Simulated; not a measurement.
# K on Pb(100): change of the work function, part 2 of 5

Wanted: Δφ(θ) for K/Pb(100), starting from the bridge site.

Plane-wave DFT, PBE, built-in PAW.

So far, work function, upper face (eV): step 2 (the clean slab) 3.74.

## 3. The covered slab, coverage 0.25 ML

System of this step: KPb16 (K/Pb(100)). The cell holds 17 atoms: 16 Pb and 1 K. Its edges and angles: a = 7.000 Å, b = 7.000 Å, c = 28.766 Å, α = 90.0°, β = 90.0°, γ = 90.0°. Vacuum lies along c.

The clean slab as it ended is repeated in the plane and the adsorbate is set on one face; the cell's size fixes the coverage, and the k-mesh shrinks with it to keep the sampling density about even. Adsorbate and upper layers relax, since the dipole depends on the height.

input.yaml reads:

```yaml
crystal:
  lattice:
    - [7.0003571338, 0.0, 0.0]
    - [0.0, 7.0003571338, 0.0]
    - [0.0, 0.0, 28.7658128275]
  atoms:
    - { symbol: Pb, position: [0.25, 0.25, 0.3128713954] }
    - { symbol: Pb, position: [0.0, 0.0, 0.3989110291] }
    - { symbol: Pb, position: [0.25, 0.25, 0.4931363229] }
    - { symbol: Pb, position: [0.0, 0.0, 0.5752044899] }
    - { symbol: Pb, position: [0.25, 0.75, 0.3128713954] }
    - { symbol: Pb, position: [0.0, 0.5, 0.3989110291] }
    - { symbol: Pb, position: [0.25, 0.75, 0.4931363229] }
    - { symbol: Pb, position: [0.0, 0.5, 0.5752044899] }
    - { symbol: Pb, position: [0.75, 0.25, 0.3128713954] }
    - { symbol: Pb, position: [0.5, 0.0, 0.3989110291] }
    - { symbol: Pb, position: [0.75, 0.25, 0.4931363229] }
    - { symbol: Pb, position: [0.5, 0.0, 0.5752044899] }
    - { symbol: Pb, position: [0.75, 0.75, 0.3128713954] }
    - { symbol: Pb, position: [0.5, 0.5, 0.3989110291] }
    - { symbol: Pb, position: [0.75, 0.75, 0.4931363229] }
    - { symbol: Pb, position: [0.5, 0.5, 0.5752044899] }
    - { symbol: K, position: [0.25, 0.0, 0.6871286046] }
kpoints:
  mp_grid: { grid: [5, 5, 1] }
hamiltonian:
  xc: pbe
scf:
  occupations: { method: fermi_dirac, width: 0.1 }
  convergence: { dr2_threshold: 1.0e-08 }
efield:
  axis: 3
  dipole_correction: true
  ramp_position: 0.97
  ramp_width: 0.06
relax:
  f_tol: 0.02
  max_steps: 60
  constraints: [{ sites: [0, 1, 4, 5, 8, 9, 12, 13] }]
output:
  bader: true
  dos: { projected: true, e_range: [-8, 4] }
  write_potential: true
  write_density: true
  volumetric_format: npy
  elf: true
```

Run with:

```sh
dft run input.yaml --threads 4 --pin off --max-ram 12288MiB --backend cpu --events-out ev --progress --plain --runs-dir out
```

Numbers of over 12 decimals in the logs are rounded to 6 here.

The log of the run:

```text
[...]
Crystal: 17 atoms, lattice volume = 1409.669 Å³
Basis set: ecut = 420 eV, 27541 PW (Γ), exchange–correlation on 96×96×400 points (8 copies of the dense FFT grid, shifted against one another)
Bands: 140, of which v1, the nominal top of the filled ones, is band 117 counted from 1 (116 counted from 0)
Symmetry: 4 space group operations
[...]
k-points: 9 of 25
[...]
SCF iter   1: F=—  HF=-192039.523938 eV  |F-HF|=—  |Δ(HF+E_count)|=         —  Δρ=3.40e-3  dr2=1.37e1  ethr=1.77e-3  p=0.855 e·Å  D=1.10e-1 V/Å  ΔV_dip=-3.16 eV  dr2_dipole=1.07e1  V_vac-E_F(+/−)=0.66/3.81 eV  ⟨swp⟩=10.2  Hψ=5592  notcnv=0
[...]
SCF iter  12: F=-192039.006429 eV  HF=-192039.006429 eV  |F-HF|=4.31e-9  |Δ(HF+E_count)|=   2.67e-8  Δρ=4.55e-7  dr2=7.14e-9  ethr=4.29e-12  p=0.557 e·Å  D=7.15e-2 V/Å  ΔV_dip=-2.06 eV  dr2_dipole=3.77e-10  V_vac-E_F(+/−)=1.69/3.75 eV  ⟨swp⟩=11.9  Hψ=8624  notcnv=0
SCF 1 converged in 12 iterations: F = -192039.006429 eV  dr2 = 7.14e-9
[...]
relax step   1: F+E_penalty+E_count = -192039.00642928 eV  Δ(F+E_penalty+E_count) = +0.000e0 eV  max|allowed force component| = 2.306e-1 eV/Å  Δτ_max = 0.0000 Å  (12 SCF iters, accepted)
[...]
SCF iter   9: F=-192039.039202 eV  HF=-192039.039202 eV  |F-HF|=1.75e-9  |Δ(HF+E_count)|=   3.55e-8  Δρ=4.13e-7  dr2=5.06e-9  ethr=4.29e-12  p=0.574 e·Å  D=7.37e-2 V/Å  ΔV_dip=-2.12 eV  dr2_dipole=8.45e-10  V_vac-E_F(+/−)=1.63/3.75 eV  ⟨swp⟩=11.8  Hψ=8616  notcnv=0
SCF 2 converged in 9 iterations: F = -192039.039202 eV  dr2 = 5.06e-9
relax step   2: F+E_penalty+E_count = -192039.03920220 eV  Δ(F+E_penalty+E_count) = -3.277e-2 eV  max|allowed force component| = 2.202e-1 eV/Å  Δτ_max = 0.1110 Å  (9 SCF iters, accepted)
SCF iter   1: F=—  HF=-192039.070512 eV  |F-HF|=—  |Δ(HF+E_count)|=         —  Δρ=6.33e-4  dr2=1.59e-2  ethr=8.12e-5  p=0.574 e·Å  D=7.37e-2 V/Å  ΔV_dip=-2.12 eV  dr2_dipole=5.79e-3  V_vac-E_F(+/−)=1.63/3.75 eV  ⟨swp⟩=5.6  Hψ=3139  notcnv=0  defer=1
[...]
SCF iter   9: F=-192039.069081 eV  HF=-192039.069081 eV  |F-HF|=9.17e-9  |Δ(HF+E_count)|=   1.64e-8  Δρ=2.65e-7  dr2=7.68e-9  ethr=4.29e-12  p=0.607 e·Å  D=7.80e-2 V/Å  ΔV_dip=-2.24 eV  dr2_dipole=3.79e-9  V_vac-E_F(+/−)=1.50/3.75 eV  ⟨swp⟩=8.8  Hψ=8695  notcnv=0
SCF 3 converged in 9 iterations: F = -192039.069081 eV  dr2 = 7.68e-9
relax step   3: F+E_penalty+E_count = -192039.06908110 eV  Δ(F+E_penalty+E_count) = -2.988e-2 eV  max|allowed force component| = 5.783e-2 eV/Å  Δτ_max = 0.1934 Å  (9 SCF iters, accepted)
[...]
relax step   4: F+E_penalty+E_count = -192039.07228986 eV  Δ(F+E_penalty+E_count) = -3.209e-3 eV  max|allowed force component| = 2.506e-2 eV/Å  Δτ_max = 0.1033 Å  (8 SCF iters, accepted)
SCF iter   1: F=—  HF=-192039.072945 eV  |F-HF|=—  |Δ(HF+E_count)|=         —  Δρ=1.01e-4  dr2=3.93e-4  ethr=1.79e-6  p=0.617 e·Å  D=7.92e-2 V/Å  ΔV_dip=-2.28 eV  dr2_dipole=6.75e-5  V_vac-E_F(+/−)=1.47/3.74 eV  ⟨swp⟩=3.6  Hψ=3115  notcnv=0  defer=2
[...]
SCF iter   7: F=-192039.072860 eV  HF=-192039.072860 eV  |F-HF|=2.10e-9  |Δ(HF+E_count)|=   4.02e-9  Δρ=3.27e-7  dr2=3.19e-9  ethr=4.29e-12  p=0.615 e·Å  D=7.89e-2 V/Å  ΔV_dip=-2.27 eV  dr2_dipole=3.26e-11  V_vac-E_F(+/−)=1.47/3.74 eV  ⟨swp⟩=8.2  Hψ=8672  notcnv=0
SCF 5 converged in 7 iterations: F = -192039.072860 eV  dr2 = 3.19e-9
relax step   5: F+E_penalty+E_count = -192039.07286013 eV  Δ(F+E_penalty+E_count) = -5.703e-4 eV  max|allowed force component| = 6.224e-3 eV/Å  Δτ_max = 0.0237 Å  (7 SCF iters, accepted)
NSCF: frozen V_eff on 9 k-points
[...]
WARN: The output density's exchange-correlation potential varies sharply where the density is thin. Do not read a vacuum level from v_tot or v_xc, or from such a field of the output density. On a cell that repeats whose density bears no net charge and no dipole along the vacuum's axis use v_es (v_loc + v_h of the components); under efield.dipole_correction with no amplitude use v_es + v_field, which holds any externa [...]
SCF converged after 7 iterations
Free energy (F): -192039.072860 eV
[...]
Internal energy: -192038.806803 eV  (E = F + TS)
E sigma→0 (E₀):  -192038.939832 eV
Entropy (-TS):   -0.266057 eV (-15.650 meV/atom)
Fermi energy:    2.323604 eV
Dipole field:    D = 0.078922 V/Å  (p = 0.614827 e·Å, saw-weighted, corrected)
Work function:   Φ+ = 1.4729 eV   Φ− = 3.7432 eV
[...]
--- Forces (eV/Å), atoms counted from 1 ---
  atom   1  Pb     0.00000000     0.01613415     0.22267095
  atom   2  Pb     0.00703079     0.00000000    -0.20850609
  atom   3  Pb     0.00000000    -0.00622440     0.00396497
  atom   4  Pb    -0.00173447     0.00000000    -0.00416903
  atom   5  Pb     0.00000000    -0.01613415     0.22267095
  atom   6  Pb     0.02770655     0.00000000    -0.24791296
  atom   7  Pb    -0.00000000     0.00622440     0.00396497
  atom   8  Pb     0.00530117     0.00000000    -0.00319529
  atom   9  Pb     0.00000000    -0.01116481     0.23190676
  atom  10  Pb    -0.00703079     0.00000000    -0.20850609
  atom  11  Pb     0.00000000    -0.00251157     0.00350016
  atom  12  Pb     0.00173447     0.00000000    -0.00416903
  atom  13  Pb     0.00000000     0.01116481     0.23190676
  atom  14  Pb    -0.02770655     0.00000000    -0.24791296
  atom  15  Pb     0.00000000     0.00251157     0.00350016
  atom  16  Pb    -0.00530117     0.00000000    -0.00319529
  atom  17  K      0.00000000     0.00000000     0.00345948
  max |Σ_I F_I| component: 2.16e-5 eV/Å
--- Band table (eV; the first three rows and the last of 9) ---
  k-point 0: bands = [... 113 lower, 1.3573, 2.0746, 2.0915, 2.5434, 3.0530, 3.1317, 3.1739, 3.2171, ... 19 higher]
  k-point 1: bands = [... 113 lower, 1.3642, 1.9514, 1.9833, 2.4091, 2.6077, 2.8831, 3.0104, 3.2671, ... 19 higher]
  k-point 2: bands = [... 113 lower, 1.4144, 1.8167, 2.5594, 2.8571, 2.8642, 2.9422, 2.9944, 3.1614, ... 19 higher]
  k-point 8: bands = [... 113 lower, 1.6937, 2.0019, 2.0133, 2.1090, 2.1885, 2.5438, 2.5639, 2.8999, ... 19 higher]
--- Relaxed structure (5 steps of the walk, 5 accepted, 0 SCFs on fresh bases) ---
  F+E_penalty+E_count = -192039.07286013 eV   max|allowed force component| = 6.224e-3 eV/Å
  atoms:
    - { symbol: Pb, position: [0.250000, 0.250000, 0.3128713954] }
    - { symbol: Pb, position: [0.0, 0.0, 0.398911] }
    - { symbol: Pb, position: [0.250000, 0.251640, 0.494015] }
    - { symbol: Pb, position: [-0.012248, 0.0, 0.572310] }
    - { symbol: Pb, position: [0.250000, 0.750000, 0.3128713954] }
    - { symbol: Pb, position: [0.0, 0.500000, 0.398911] }
    - { symbol: Pb, position: [0.250000, 0.748360, 0.494015] }
    - { symbol: Pb, position: [0.0027592, 0.500000, 0.578124] }
    - { symbol: Pb, position: [0.750000, 0.250000, 0.3128713954] }
    - { symbol: Pb, position: [0.500000, 0.0, 0.398911] }
    - { symbol: Pb, position: [0.750000, 0.256013, 0.492348] }
    - { symbol: Pb, position: [0.512248, 0.0, 0.572310] }
    - { symbol: Pb, position: [0.750000, 0.750000, 0.3128713954] }
    - { symbol: Pb, position: [0.500000, 0.500000, 0.398911] }
    - { symbol: Pb, position: [0.750000, 0.743987, 0.492348] }
    - { symbol: Pb, position: [0.497241, 0.500000, 0.578124] }
    - { symbol: K, position: [0.250000, 0.0, 0.673779] }
--- Bader charges: 17 sites ---
  site symbol  charge [e]  shift [e]
     0     Pb     -0.0015     0.0000
     1     Pb     -0.0031     0.0000
     2     Pb      0.0283     0.0000
     3     Pb     -0.2438     0.0000
     4     Pb     -0.0015     0.0000
     5     Pb     -0.0079     0.0000
     6     Pb      0.0284     0.0000
     7     Pb     -0.1388     0.0000
     8     Pb     -0.0027     0.0000
     9     Pb     -0.0031     0.0000
    10     Pb      0.0388     0.0000
    11     Pb     -0.2438     0.0000
    12     Pb     -0.0027     0.0000
    13     Pb     -0.0079     0.0000
    14     Pb      0.0388     0.0000
    15     Pb     -0.1388     0.0000
    16      K      0.6613     0.0000
  estimated error of the sums over rays = 3.0e-4 e
```

Run time: 6 min. Hardware: 4 threads of Arm Neoverse V1, shared host; peak memory 4.5 GiB.

The steps of the relaxation:

| step | energy less that of the first step (eV) | largest force component (eV/Å) |
| --- | --- | --- |
| 1 | 0.0000 | 0.2306 |
| 2 | -0.0328 | 0.2202 |
| 3 | -0.0627 | 0.0578 |
| 4 | -0.0659 | 0.0251 |
| 5 | -0.0664 | 0.0062 |

Forces are held to the 4 operations that the run works with; a distortion that breaks them can't arise in this run.

The atoms that moved most (Å):

| atom | dx | dy | dz | length |
| --- | --- | --- | --- | --- |
| K17 | 0.000 | 0.000 | -0.384 | 0.384 |
| Pb4 | -0.086 | 0.000 | -0.083 | 0.120 |
| Pb12 | 0.086 | 0.000 | -0.083 | 0.120 |
| Pb16 | -0.019 | 0.000 | 0.084 | 0.086 |
| Pb8 | 0.019 | 0.000 | 0.084 | 0.086 |
| Pb15 | 0.000 | -0.042 | -0.023 | 0.048 |
| Pb11 | 0.000 | 0.042 | -0.023 | 0.048 |
| Pb7 | 0.000 | -0.011 | 0.025 | 0.028 |

The relaxed structure:

```cif
data_structure
_symmetry_space_group_name_H-M 'P 1'
_symmetry_Int_Tables_number 1
_cell_length_a 7.0004
_cell_length_b 7.0004
_cell_length_c 28.7658
_cell_angle_alpha 90.000
_cell_angle_beta 90.000
_cell_angle_gamma 90.000
_cell_volume 1409.67
loop_
_atom_site_label
_atom_site_type_symbol
_atom_site_fract_x
_atom_site_fract_y
_atom_site_fract_z
_atom_site_occupancy
Pb1 Pb 0.25000 0.25000 0.31287 1
Pb2 Pb 0.00000 0.00000 0.39891 1
Pb3 Pb 0.25000 0.25164 0.49401 1
Pb4 Pb 0.98775 0.00000 0.57231 1
Pb5 Pb 0.25000 0.75000 0.31287 1
Pb6 Pb 0.00000 0.50000 0.39891 1
Pb7 Pb 0.25000 0.74836 0.49401 1
Pb8 Pb 0.00276 0.50000 0.57812 1
Pb9 Pb 0.75000 0.25000 0.31287 1
Pb10 Pb 0.50000 0.00000 0.39891 1
Pb11 Pb 0.75000 0.25601 0.49235 1
Pb12 Pb 0.51225 0.00000 0.57231 1
Pb13 Pb 0.75000 0.75000 0.31287 1
Pb14 Pb 0.50000 0.50000 0.39891 1
Pb15 Pb 0.75000 0.74399 0.49235 1
Pb16 Pb 0.49724 0.50000 0.57812 1
K17 K 0.25000 0.00000 0.67378 1
```

This step gave:

```yaml
energy_at_zero_smearing: -192038.9398 eV
work_function_upper_face: 1.473 eV
work_function_lower_face: 3.743 eV
dipole_along_the_normal: 0.6148 e·Å
step_between_the_vacuum_levels: -2.270 eV
```

Running mean over 2.475 Å of the planar mean; the ramp of the sawtooth is left out. Electron's electrostatic potential energy less the Fermi level against z:

z (Å), electron's electrostatic potential energy less the Fermi level (eV) and a bar from the least value:
```
        4       3.74 ##############################
        5       3.73 ##############################
        6       3.64 ##############################
        7       2.59 ##########################
        8      -2.25 ############
        9      -5.26 ###
       10      -5.47 ##
       11      -5.46 ##
       12      -4.96 ####
       13      -4.36 #####
       14      -5.45 ##
       15      -6.12 
       16      -5.88 #
       17      -4.73 ####
       18      -0.97 ################
       19       0.70 #####################
       20       0.43 ####################
       21       1.05 ######################
       22       1.37 #######################
       23       1.44 #######################
       24       1.46 #######################
       25       1.47 #######################
```

The density of states has structure finer than the step of the table below, so its rows give means over 0.5 eV, whole bins alone (the curve runs from -8 to 1.98 eV). Peaks (eV: height): -7.85: 24.1, -7.43: 22.3, 0.87: 36.4, 0.96: 29.9, 1.47: 28.2, 1.62: 30.4, 1.86: 26.1.

The density of states by energy, zero at the Fermi level; means over each step:

| energy (eV) | density of states (states/eV a cell) |
| --- | --- |
| -7.5 | 12.6 |
| -7.0 | 10.1 |
| -6.5 | 1.27 |
| -6.0 | 0 |
| -5.5 | 0 |
| -5.0 | 0 |
| -4.5 | 0 |
| -4.0 | 0 |
| -3.5 | 2.42 |
| -3.0 | 5.38 |
| -2.5 | 11.3 |
| -2.0 | 14.6 |
| -1.5 | 8.96 |
| -1.0 | 12.3 |
| -0.5 | 6.56 |
| 0.0 | 8.14 |
| 0.5 | 11.8 |
| 1.0 | 17.6 |
| 1.5 | 13.4 |

Projected DOS per atom over height of the atomic layer and energy from the Fermi level. Layers: Pb4 Pb4 Pb4 Pb4 K from below.

Ten even steps from '0' (0.00 states/eV) to '9' (1.56 states/eV), each cell a mean:
```
34331
53441
74473
33359
32232
32131
53351
33230
55450
46750
12320
11210
00000
00000
00000
00000
00000
00000
00000
33220
45550
64340
```
Columns: height of the atomic layer (Å) from 9 to 19.4 (not evenly spaced); rows upwards: energy from the Fermi level (eV) from -7.96 to 1.95.

Electrostatic potential energy in the ca plane at fractional y = 0.000, with atoms of Pb and K within 0.2 Å of it. With pseudopotentials it is smooth inside the atoms' cores, unlike the true potential.

Ten even steps from '0' (-40 eV) to '9' (5 eV), each cell a mean:
```
96012017999999840230289999999999999999999999
98300158999999961001589999999999999999999999
99765689999999986446899999999999999999999999
99988999999999999888999999999999999999999999
99999999999999999999999999999999999999999999
99988999999999999888999999999999999999999999
99755689999999986436899999999999999999999999
97300158999999961001589999999999999999999999
96012017999999840230289999999999999999999999
85024117999999840230289999999999999999999999
97100038999999961001589998889999999999999999
98632379999999986436899876678999999999999999
99887899999999999888999741137899999999999999
99999999999999999999998610005899999999999999
99999999999999999999998610005899999999999999
99887899999999999888999741137899999999999999
98621379999999986335899876678999999999999999
97101038999999961001589998889999999999999999
85024117999999840330289999999999999999999999
```
Columns run along c (16.0 Å, from fractional 0.35 to 0.90 of the cell; values clipped at the 3rd and 97th percentile), rows up along a (7.0 Å). Atoms in or near the plane, at fractional coordinates: Pb at (0.40, 0.00), Pb at (0.57, 0.99), Pb at (0.40, 0.50), Pb at (0.57, 0.51), K at (0.67, 0.25).

ELF in the ca plane at fractional y = 0.000, with atoms of Pb and K within 0.2 Å of it. It is the smooth field of the valence electrons, not physical close to the nuclei.

Ten even steps from '0' (0.00) to '9' (0.86), each cell a mean:
```
34310144311113342002456420000000111000000000
33433444211112344224455431000000000000000000
23344443211122334444444321100000000000000000
22333322111122233333332111000000000000000000
22222221111222233333221110000000000000000000
22333322111122233333332111000000000000000000
23344443211122334444444321100000000000000000
33433444211112344224455431000000000000000000
34310144311113342002456420000000111000000000
34300044311123342001455300000000111110000000
34421244311122344224553102321000012211000000
23444443211122334444541158885100012321100000
23334432111222233344420499998300013332100000
22222221112222222222211798799510013332100000
22222221112222222222211798899510013332100000
23334432111222233344420499998300013332100000
23444443211122334444541158874100012321100000
34421244311122344223554102321000012211000000
34300044311123342001455300000000111110000000
```
Columns run along c (16.0 Å, from fractional 0.35 to 0.90 of the cell), rows up along a (7.0 Å). Atoms in or near the plane, at fractional coordinates: Pb at (0.40, 0.00), Pb at (0.57, 0.99), Pb at (0.40, 0.50), Pb at (0.57, 0.51), K at (0.67, 0.25).

Valence density in the ca plane at fractional y = 0.000, with atoms of Pb and K within 0.2 Å of it. It is the smooth field of the valence electrons, not physical close to the nuclei.

Values in units of 1e0 e/Å³, 10 rows by 16 columns, each cell a mean:
```
0.5 4.3 1.0 0.1 0.1 0.6 5.1 1.1 0.1 0.0 0.0 0.0 0.0 0.0 0.0 0.0
0.2 0.5 0.2 0.1 0.1 0.2 0.7 0.2 0.0 0.0 0.0 0.0 0.0 0.0 0.0 0.0
0.1 0.1 0.1 0.1 0.1 0.1 0.2 0.1 0.0 0.0 0.0 0.0 0.0 0.0 0.0 0.0
0.2 1.0 0.3 0.1 0.1 0.3 1.3 0.4 0.0 0.0 0.0 0.0 0.0 0.0 0.0 0.0
0.7 5.9 1.3 0.1 0.1 0.8 6.5 1.4 0.1 0.0 0.0 0.0 0.0 0.0 0.0 0.0
0.5 4.3 1.0 0.1 0.1 0.5 3.5 0.8 0.1 0.1 0.0 0.0 0.0 0.0 0.0 0.0
0.2 0.5 0.2 0.1 0.1 0.1 0.4 0.2 0.4 2.1 0.4 0.0 0.0 0.0 0.0 0.0
0.1 0.1 0.1 0.1 0.1 0.1 0.1 0.1 0.7 3.8 0.8 0.0 0.0 0.0 0.0 0.0
0.2 1.0 0.3 0.1 0.1 0.2 0.7 0.3 0.2 1.2 0.2 0.0 0.0 0.0 0.0 0.0
0.7 5.9 1.3 0.1 0.1 0.6 5.3 1.2 0.1 0.1 0.0 0.0 0.0 0.0 0.0 0.0
```
Columns run along c (16.0 Å, from fractional 0.35 to 0.90 of the cell), rows up along a (7.0 Å). Atoms in or near the plane, at fractional coordinates: Pb at (0.40, 0.00), Pb at (0.57, 0.99), Pb at (0.40, 0.50), Pb at (0.57, 0.51), K at (0.67, 0.25).

The relaxation took 5 steps and lowered the energy by 0.066 eV; the largest force on the free atoms ends at 0.0062 eV/Å.

By hand: a sheet of dipoles makes a step −p/(ε₀A) in the electron's potential. With e/ε₀ = 180.95 V·Å, p = 0.6148 e·Å and A = 49.01 Å², that is −180.95 × (0.6148) / 49.01 = -2.270 eV, and the two vacuum levels of the run differ by -2.270 eV.

The covered face has 1.47 eV, -2.27 eV against the clean one; the bare back face has moved by +0.02 eV, a measure of how thin the slab is.

[end of part 2 of 5]

[Logs are printed without paths, hosts, clocks, repeated set-up lines and the standing remarks that a program may print on its own settings, such as how far it seeks lower states.]

[Hosts, paths, dates, database ids (printed as entryN), source tags and the programs' standing remarks are cut or masked in the printed files.]

[Maps of the electrostatic potential energy from the program leave out the sawtooth potential of an applied field or a dipole correction, so their vacuum need not be flat; planar profiles and work functions include it.]

[The density of states shown here was stored with 400 of the rows of the run's finer table, so its peaks can read low, often by over a quarter, or be missed, and its means over a window can be off by a tenth or more.]
